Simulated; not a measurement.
**Na on Al(111): change of the work function**

Wanted: Δφ(θ) for Na/Al(111), starting from the fcc site.

Method: plane-wave DFT, PBE, built-in PAW.

## 1. The starting structure

The cell holds 4 atoms: 4 Al. Cell: a = 2.864 Å, b = 2.864 Å, c = 25.015 Å, α = 90.0°, β = 90.0°, γ = 60.0°. Vacuum lies along c.

## 2. The clean slab

The bare slab comes first, as the zero from which every change is counted. The two lowest layers are held at bulk places and the upper ones relax. The dipole correction removes the false field that a one-sided slab makes across the periodic vacuum, so each face gets a flat vacuum level of its own.

Input file input.yaml:

```yaml
crystal:
  lattice:
    - [2.8637824638, 0.0, 0.0]
    - [1.4318912319, 2.4801083646, 0.0]
    - [0.0, 0.0, 25.0148057707]
  atoms:
    - { symbol: Al, position: [0.0, 0.0, 0.3597869231] }
    - { symbol: Al, position: [0.3333333333, 0.3333333333, 0.4532623077] }
    - { symbol: Al, position: [0.6666666667, 0.6666666667, 0.5467376923] }
    - { symbol: Al, position: [0.0, 0.0, 0.6402130769] }
kpoints:
  mp_grid: { grid: [12, 12, 1] }
hamiltonian:
  xc: pbe
scf:
  occupations: { method: fermi_dirac, width: 0.1 }
  convergence: { dr2_threshold: 1.0e-08 }
efield:
  axis: 3
  dipole_correction: true
  ramp_position: 0.97
  ramp_width: 0.06
relax:
  f_tol: 0.02
  max_steps: 60
  constraints: [{ sites: [0, 1] }]
output:
  write_potential: true
  write_density: true
  volumetric_format: npy
```

Command:

```console
dft run input.yaml --threads 2 --pin off --max-ram 3072MiB --backend cpu --events-out ev --progress --plain --runs-dir out
```

Numbers of over 12 decimals in the logs are rounded to 6 here.

Log:

```text
Engine: dft, aarch64-unknown-linux-gnu
Pseudopotentials: kind: paw
Pseudopotential: Al, paw, valence charge 3, recommended cutoff 420 eV (normal), Al.paw
Functional definition: PBE
  parameter kappa = 0.804
  parameter beta = 0.066725
  exchange = pbe_x(kappa = kappa, mu = beta*pi^2/3)
  correlation = pbe_c(beta = beta)
Crystal: 4 atoms, lattice volume = 177.667 Å³
Basis set: ecut = 420 eV, 3467 PW (Γ), exchange–correlation on 40×40×360 points (8 copies of the dense FFT grid, shifted against one another)
Bands: 10, of which v1, the nominal top of the filled ones, is band 6 counted from 1 (5 counted from 0)
Symmetry: 6 space group operations
k-points: 19 of 144 (time reversal used)
Non-local potential: Al, projectors of the file, l = 0: 2, l = 1: 2, l = 2: 1
PAW form: soft (Blöchl's): semilocal exchange-correlation on the pseudo side does not see the compensation charge
PAW one-centre angular grid: Al, 110 points (default); XC on 64 Gauss nodes
Initial density: superposition of atomic densities (neutral atoms: chi_scale 0, normalization atom), corrected by the library's trained network
Initial wavefunctions: pseudopotential atomic-orbital guess
Functional: x = pbe(κ = 0.804, μ = 0.219515), c = pbe(β = 0.066725)
SCF iter   1: F=—  HF=-2149.281065 eV  |F-HF|=—  |Δ(HF+E_count)|=         —  Δρ=1.37e-3  dr2=4.13e-2  ethr=1.77e-3  p=-0.000 e·Å  D=-1.79e-14 V/Å  ΔV_dip=0.00 eV  dr2_dipole=1.23e-6  V_vac-E_F(+/−)=3.96/3.96 eV  ⟨swp⟩=8.2  Hψ=1709  notcnv=0
efield: sawtooth ramp at fractional position 0.9700 (set: `efield.ramp_position`, or a place that a band, a saddle search or an elastic batch's reference lends), width 0.0600; the density the first Hamiltonian is built on has a dipole p = -0.000 e·Å; the dipole correction subtracts the counter field D = -1.79e-14 V/Å, which shifts the + side's vacuum level by +0.00 eV against the − side's; the planar-averaged density in the ramp window peaks in size at 6.8e-6 e/Å³
preconditioner: auto → LDOS  [metal: Δε(μ)=0.035 eV  Ē_g=6.481 eV  σ=0.100 eV  W_gap=0.09  n_scr=12 (ndim 8)  ℏωp=9.7 eV  f_vac=0.517  D(μ)=1.93/eV (n_scr^D=10)  β→1.0]
SCF iter   2: F=—  HF=-2149.278663 eV  |F-HF|=—  |Δ(HF+E_count)|=   2.40e-3  Δρ=4.15e-4  dr2=5.50e-4  ethr=3.44e-4  p=-0.000 e·Å  D=-2.16e-5 V/Å  ΔV_dip=0.00 eV  dr2_dipole=9.76e-7  V_vac-E_F(+/−)=4.05/4.05 eV  ⟨swp⟩=1.4  Hψ=364  notcnv=0
SCF iter   3: F=—  HF=-2149.278781 eV  |F-HF|=—  |Δ(HF+E_count)|=   1.18e-4  Δρ=1.46e-4  dr2=1.74e-4  ethr=4.59e-6  p=-0.000 e·Å  D=-1.13e-5 V/Å  ΔV_dip=0.00 eV  dr2_dipole=2.70e-9  V_vac-E_F(+/−)=4.05/4.05 eV  ⟨swp⟩=2.3  Hψ=349  notcnv=0
SCF iter   4: F=—  HF=-2149.278775 eV  |F-HF|=—  |Δ(HF+E_count)|=   6.37e-6  Δρ=2.72e-5  dr2=6.01e-6  ethr=1.45e-6  p=-0.000 e·Å  D=-4.98e-6 V/Å  ΔV_dip=0.00 eV  dr2_dipole=2.16e-9  V_vac-E_F(+/−)=4.05/4.05 eV  ⟨swp⟩=2.6  Hψ=311  notcnv=0
SCF iter   5: F=—  HF=-2149.278723 eV  |F-HF|=—  |Δ(HF+E_count)|=   5.23e-5  Δρ=8.22e-6  dr2=2.22e-7  ethr=5.01e-8  p=-0.000 e·Å  D=-2.02e-6 V/Å  ΔV_dip=0.00 eV  dr2_dipole=6.55e-11  V_vac-E_F(+/−)=4.05/4.05 eV  ⟨swp⟩=2.3  Hψ=315  notcnv=0
SCF iter   6: F=—  HF=-2149.278723 eV  |F-HF|=—  |Δ(HF+E_count)|=   3.20e-7  Δρ=1.90e-6  dr2=2.67e-8  ethr=1.85e-9  p=-0.000 e·Å  D=-6.70e-7 V/Å  ΔV_dip=0.00 eV  dr2_dipole=6.04e-14  V_vac-E_F(+/−)=4.05/4.05 eV  ⟨swp⟩=2.4  Hψ=314  notcnv=0
SCF iter   7: F=-2149.278723 eV  HF=-2149.278723 eV  |F-HF|=4.17e-9  |Δ(HF+E_count)|=   1.69e-8  Δρ=3.93e-7  dr2=9.44e-10  ethr=8.33e-11  p=-0.000 e·Å  D=-5.94e-8 V/Å  ΔV_dip=0.00 eV  dr2_dipole=3.99e-16  V_vac-E_F(+/−)=4.05/4.05 eV  ⟨swp⟩=9.1  Hψ=1233  notcnv=0
SCF 1 converged in 7 iterations: F = -2149.278723 eV  dr2 = 9.44e-10
  greatest PAW one-centre occupation: 0.462 electrons in one spin orbital (limit 2), on the Al atom at site 0 (counted from 0), in its partial waves of l = 0
relax step   1: F+E_penalty+E_count = -2149.27872285 eV  Δ(F+E_penalty+E_count) = +0.000e0 eV  max|allowed force component| = 1.320e-1 eV/Å  Δτ_max = 0.0000 Å  (7 SCF iters, accepted)
Initial density: handed on by an earlier stage of this run
Initial wavefunctions: those handed on with the density
iter 1 solved again at ethr=3.27e-4 eV; its pass at ethr=3.10e-3 eV (dr2=3.92e-2 eV) is discarded
SCF iter   1: F=—  HF=-2149.285075 eV  |F-HF|=—  |Δ(HF+E_count)|=         —  Δρ=1.34e-3  dr2=3.83e-2  ethr=3.27e-4  p=-0.000 e·Å  D=-6.16e-8 V/Å  ΔV_dip=0.00 eV  dr2_dipole=4.72e-3  V_vac-E_F(+/−)=4.05/4.05 eV  ⟨swp⟩=1.2  Hψ=1170  notcnv=0
efield: sawtooth ramp at fractional position 0.9700 (set: `efield.ramp_position`, or a place that a band, a saddle search or an elastic batch's reference lends), width 0.0600; the density the first Hamiltonian is built on has a dipole p = -0.000 e·Å; the dipole correction subtracts the counter field D = -6.16e-8 V/Å, which shifts the + side's vacuum level by +0.00 eV against the − side's; the planar-averaged density in the ramp window peaks in size at 1.7e-7 e/Å³
preconditioner: auto → LDOS  [metal: Δε(μ)=0.063 eV  Ē_g=6.503 eV  σ=0.100 eV  W_gap=0.15  n_scr=12 (ndim 8)  ℏωp=9.7 eV  f_vac=0.521  D(μ)=1.95/eV (n_scr^D=10)  β→1.0]
SCF iter   2: F=—  HF=-2149.281981 eV  |F-HF|=—  |Δ(HF+E_count)|=   3.09e-3  Δρ=4.25e-4  dr2=1.25e-3  ethr=3.19e-4  p=0.000 e·Å  D=1.81e-7 V/Å  ΔV_dip=-0.00 eV  dr2_dipole=2.59e-4  V_vac-E_F(+/−)=4.03/4.03 eV  ⟨swp⟩=2.1  Hψ=258  notcnv=0
SCF iter   3: F=—  HF=-2149.281851 eV  |F-HF|=—  |Δ(HF+E_count)|=   1.31e-4  Δρ=1.92e-4  dr2=2.96e-4  ethr=1.04e-5  p=0.000 e·Å  D=6.48e-5 V/Å  ΔV_dip=-0.00 eV  dr2_dipole=1.61e-6  V_vac-E_F(+/−)=4.02/4.02 eV  ⟨swp⟩=2.4  Hψ=337  notcnv=0
SCF iter   4: F=—  HF=-2149.281824 eV  |F-HF|=—  |Δ(HF+E_count)|=   2.69e-5  Δρ=2.12e-5  dr2=3.32e-6  ethr=2.46e-6  p=0.000 e·Å  D=8.41e-5 V/Å  ΔV_dip=-0.00 eV  dr2_dipole=8.91e-8  V_vac-E_F(+/−)=4.02/4.02 eV  ⟨swp⟩=2.3  Hψ=272  notcnv=0
SCF iter   5: F=—  HF=-2149.281817 eV  |F-HF|=—  |Δ(HF+E_count)|=   7.07e-6  Δρ=7.09e-6  dr2=1.96e-7  ethr=2.77e-8  p=0.000 e·Å  D=7.28e-5 V/Å  ΔV_dip=-0.00 eV  dr2_dipole=1.98e-8  V_vac-E_F(+/−)=4.02/4.02 eV  ⟨swp⟩=2.4  Hψ=343  notcnv=0
SCF iter   6: F=—  HF=-2149.281817 eV  |F-HF|=—  |Δ(HF+E_count)|=   1.41e-7  Δρ=1.35e-6  dr2=1.11e-8  ethr=1.64e-9  p=0.000 e·Å  D=6.54e-5 V/Å  ΔV_dip=-0.00 eV  dr2_dipole=2.52e-11  V_vac-E_F(+/−)=4.02/4.02 eV  ⟨swp⟩=2.5  Hψ=297  notcnv=0
SCF iter   7: F=-2149.281817 eV  HF=-2149.281817 eV  |F-HF|=2.27e-9  |Δ(HF+E_count)|=   5.33e-9  Δρ=3.42e-7  dr2=8.96e-10  ethr=8.33e-11  p=0.000 e·Å  D=6.31e-5 V/Å  ΔV_dip=-0.00 eV  dr2_dipole=4.00e-14  V_vac-E_F(+/−)=4.02/4.02 eV  ⟨swp⟩=9.1  Hψ=1237  notcnv=0
SCF 2 converged in 7 iterations: F = -2149.281817 eV  dr2 = 8.96e-10
  greatest PAW one-centre occupation: 0.463 electrons in one spin orbital (limit 2), on the Al atom at site 3 (counted from 0), in its partial waves of l = 0
relax step   2: F+E_penalty+E_count = -2149.28181683 eV  Δ(F+E_penalty+E_count) = -3.094e-3 eV  max|allowed force component| = 5.697e-2 eV/Å  Δτ_max = 0.0619 Å  (7 SCF iters, accepted)
SCF iter   1: F=—  HF=-2149.282212 eV  |F-HF|=—  |Δ(HF+E_count)|=         —  Δρ=2.15e-4  dr2=1.06e-3  ethr=4.10e-5  p=0.000 e·Å  D=6.31e-5 V/Å  ΔV_dip=-0.00 eV  dr2_dipole=1.83e-4  V_vac-E_F(+/−)=4.02/4.02 eV  ⟨swp⟩=2.3  Hψ=665  notcnv=0
efield: sawtooth ramp at fractional position 0.9700 (set: `efield.ramp_position`, or a place that a band, a saddle search or an elastic batch's reference lends), width 0.0600; the density the first Hamiltonian is built on has a dipole p = 0.000 e·Å; the dipole correction subtracts the counter field D = 6.31e-5 V/Å, which shifts the + side's vacuum level by -0.00 eV against the − side's; the planar-averaged density in the ramp window peaks in size at 5.2e-8 e/Å³
preconditioner: auto → LDOS  [metal: Δε(μ)=0.068 eV  Ē_g=6.492 eV  σ=0.100 eV  W_gap=0.16  n_scr=12 (ndim 8)  ℏωp=9.7 eV  f_vac=0.520  D(μ)=1.91/eV (n_scr^D=10)  β→1.0]
SCF iter   2: F=—  HF=-2149.282107 eV  |F-HF|=—  |Δ(HF+E_count)|=   1.06e-4  Δρ=1.28e-4  dr2=8.40e-5  ethr=8.83e-6  p=0.000 e·Å  D=7.97e-5 V/Å  ΔV_dip=-0.00 eV  dr2_dipole=8.16e-7  V_vac-E_F(+/−)=4.02/4.02 eV  ⟨swp⟩=1.6  Hψ=363  notcnv=0
SCF iter   3: F=—  HF=-2149.282096 eV  |F-HF|=—  |Δ(HF+E_count)|=   1.10e-5  Δρ=2.29e-5  dr2=9.95e-6  ethr=7.00e-7  p=-0.000 e·Å  D=-1.38e-5 V/Å  ΔV_dip=0.00 eV  dr2_dipole=1.95e-6  V_vac-E_F(+/−)=4.02/4.02 eV  ⟨swp⟩=2.7  Hψ=381  notcnv=0
SCF iter   4: F=—  HF=-2149.282096 eV  |F-HF|=—  |Δ(HF+E_count)|=   1.36e-7  Δρ=5.61e-6  dr2=6.74e-7  ethr=8.29e-8  p=-0.000 e·Å  D=-3.55e-5 V/Å  ΔV_dip=0.00 eV  dr2_dipole=1.17e-7  V_vac-E_F(+/−)=4.02/4.02 eV  ⟨swp⟩=1.4  Hψ=224  notcnv=0
SCF iter   5: F=-2149.282096 eV  HF=-2149.282096 eV  |F-HF|=7.76e-9  |Δ(HF+E_count)|=   4.75e-8  Δρ=9.72e-7  dr2=3.57e-9  ethr=8.33e-11  p=-0.000 e·Å  D=-4.17e-5 V/Å  ΔV_dip=0.00 eV  dr2_dipole=5.02e-10  V_vac-E_F(+/−)=4.02/4.02 eV  ⟨swp⟩=8.5  Hψ=1456  notcnv=0
SCF 3 converged in 5 iterations: F = -2149.282096 eV  dr2 = 3.57e-9
  greatest PAW one-centre occupation: 0.463 electrons in one spin orbital (limit 2), on the Al atom at site 0 (counted from 0), in its partial waves of l = 0
relax step   3: F+E_penalty+E_count = -2149.28209604 eV  Δ(F+E_penalty+E_count) = -2.792e-4 eV  max|allowed force component| = 2.389e-3 eV/Å  Δτ_max = 0.0093 Å  (5 SCF iters, accepted)
NSCF: frozen V_eff on 19 k-points
the band table was solved once a step of the walk had ended and its energy, with any forces and stress, was formed, with the checks that follow a solve (2032 applications of the Hamiltonian). They found nothing against the state; the energy, forces and stress were not computed again (output.eigenvalues in the input reference)
WARN: The input density's exchange-correlation potential varies sharply where the density is thin. Do not read a vacuum level from v_tot or v_xc, or from such a field of the output density. On a cell that repeats whose density bears no net charge and no dipole along the vacuum's axis use v_es (v_loc + v_h of the components); under efield.dipole_correction with no amplitude use v_es + v_field, which holds any external [...]
SCF converged after 5 iterations
Free energy (F): -2149.282096 eV
Harris-Foulkes:  -2149.282096 eV  (|F-HF|=7.76e-9)
Internal energy: -2149.219587 eV  (E = F + TS)
E sigma→0 (E₀):  -2149.250841 eV
Entropy (-TS):   -0.062509 eV (-15.627 meV/atom)
Fermi energy:    0.479266 eV
Dipole field:    D = -0.000074 V/Å  (p = -0.000072 e·Å, saw-weighted, corrected)
Work function:   Φ+ = 4.0205 eV   Φ− = 4.0187 eV
Levels:          The Fermi level and band energies are counted from a zero that moves with the ramp; work functions are not
--- Per-component energies (eV) ---
  E_band       = -44.413710
  E_kinetic    = 87.546439
  E_local      = -3014.590169  (includes V_loc(G=0)·N_el)
  E_nonlocal   = 41.703702
  E_hartree    = 1484.218618
  E_xc         = -156.809171
  E_vxc        = -112.957825  (∫ρ·V_xc dr)
  E_paw        = -1869.225999  (= ΣΔE_a)
  E_vpaw       = -14.554873  (= ΣTr[D̂ρ^β])
  E_aug_tail   = -0.000009  (compensation charges beyond the density's cutoff)
  E_efield     = 0.000000  (sawtooth field / dipole correction)
  E_vefield    = -0.000024  (∫n·V_field dr)
  E_ewald      = 1277.937003
  E_smearing   = -0.062509  (= −TS)
  E_closure    = 0.000000  (closes the sum)
  Σ components = -2149.282096   (vs F -2149.282096, Δ=0.00e0)
--- Forces (eV/Å), atoms counted from 1 ---
  atom   1  Al     0.00000000     0.00000000     0.01001899
  atom   2  Al    -0.00000000     0.00000000    -0.01099803
  atom   3  Al    -0.00000000     0.00000000    -0.00139940
  atom   4  Al    -0.00000000    -0.00000000     0.00238924
  max |Σ_I F_I| component: 1.08e-5 eV/Å
--- Band table (eV; the first three rows and the last of 19) ---
  k-point 0: bands = ["-10.3221", "-9.2285", "-7.6200", "-5.3461", "-2.8883", "0.0394", "2.5925", "4.0136", "4.4355", "5.4494"]
  k-point 1: bands = ["-10.1555", "-9.0628", "-7.4556", "-5.1818", "-2.7320", "0.1950", "2.7478", "4.1769", "4.6017", "5.6108"]
  k-point 2: bands = ["-9.6568", "-8.5668", "-6.9634", "-4.6912", "-2.2635", "0.6555", "3.1920", "4.6420", "5.0801", "5.6506"]
  k-point 18: bands = ["-2.6054", "-2.5276", "-2.5272", "-1.6010", "-1.5972", "-1.4746", "-0.1635", "-0.1632", "0.8321", "2.3628"]
--- Relaxed structure (3 steps of the walk, 3 accepted, 0 SCFs on fresh bases) ---
  F+E_penalty+E_count = -2149.28209604 eV   max|allowed force component| = 2.389e-3 eV/Å
  atoms:
    - { symbol: Al, position: [0.0, 0.0, 0.3597869231] }
    - { symbol: Al, position: [0.333333, 0.333333, 0.453262] }
    - { symbol: Al, position: [0.666667, 0.666667, 0.544636] }
    - { symbol: Al, position: [0, 0, 0.637923] }
```

It took 4 s on 2 threads of Arm Neoverse V2, shared host; peak memory 0.35 GiB; 7.7 s of CPU time.

The steps of the relaxation:

```
step  energy less that of the first step (eV)  largest force component (eV/Å)
   1                                   0.0000                          0.1320
   2                                  -0.0031                          0.0570
   3                                  -0.0034                          0.0024
```

Forces are held to the 6 operations that the run works with; a distortion that breaks them can't arise in this run.

The atoms that moved most (Å):

```csv
atom,dx,dy,dz,length
Al4,0.000,0.000,-0.057,0.057
Al3,0.000,0.000,-0.053,0.053
```

Final coordinates:

```xyz
4
Lattice="2.8638 0.0000 0.0000 1.4319 2.4801 0.0000 0.0000 0.0000 25.0148" Properties=species:S:1:pos:R:3
Al    0.0000    0.0000    9.0000
Al    1.4319    0.8267   11.3383
Al    2.8638    1.6534   13.6240
Al    0.0000    0.0000   15.9575
```

This step gave:

```yaml
energy_at_zero_smearing: -2149.2508 eV
work_function_upper_face: 4.021 eV
dipole_along_the_normal: -7.24e-5 e·Å
```

Running mean over 2.338 Å of the planar mean; the ramp of the sawtooth is left out. Table of electron's electrostatic potential energy less the Fermi level by z:

```csv
z (Å),electron's electrostatic potential energy less the Fermi level (eV)
3.5,4.02
4.0,4.02
4.5,4.02
5.0,4.01
5.5,3.99
6.0,3.92
6.5,3.69
7.0,2.91
7.5,0.996
8.0,-1.37
8.5,-3.48
9.0,-4.40
9.5,-4.56
10.0,-4.58
10.5,-4.60
11.0,-4.61
11.5,-4.65
12.0,-4.78
12.5,-4.81
13.0,-4.77
13.5,-4.65
14.0,-4.62
14.5,-4.62
15.0,-4.59
15.5,-4.56
16.0,-4.37
16.5,-3.33
17.0,-1.17
17.5,1.19
18.0,3.02
18.5,3.72
19.0,3.93
19.5,3.99
20.0,4.01
20.5,4.02
21.0,4.02
21.5,4.02
```

The relaxation took 3 steps and lowered the energy by 0.0034 eV; the largest force on the free atoms ends at 0.0024 eV/Å.

The work function of the upper face is 4.02 eV.

(Continued in part 2 of 3.)

[Logs are printed without paths, hosts, clocks, repeated set-up lines and the standing remarks that a program may print on its own settings, such as how far it seeks lower states.]

[Hosts, paths, dates, database ids (printed as entryN), source tags and the programs' standing remarks are cut or masked in the printed files.]

[Maps of the electrostatic potential energy from the program leave out the sawtooth potential of an applied field or a dipole correction, so their vacuum need not be flat; planar profiles and work functions include it.]
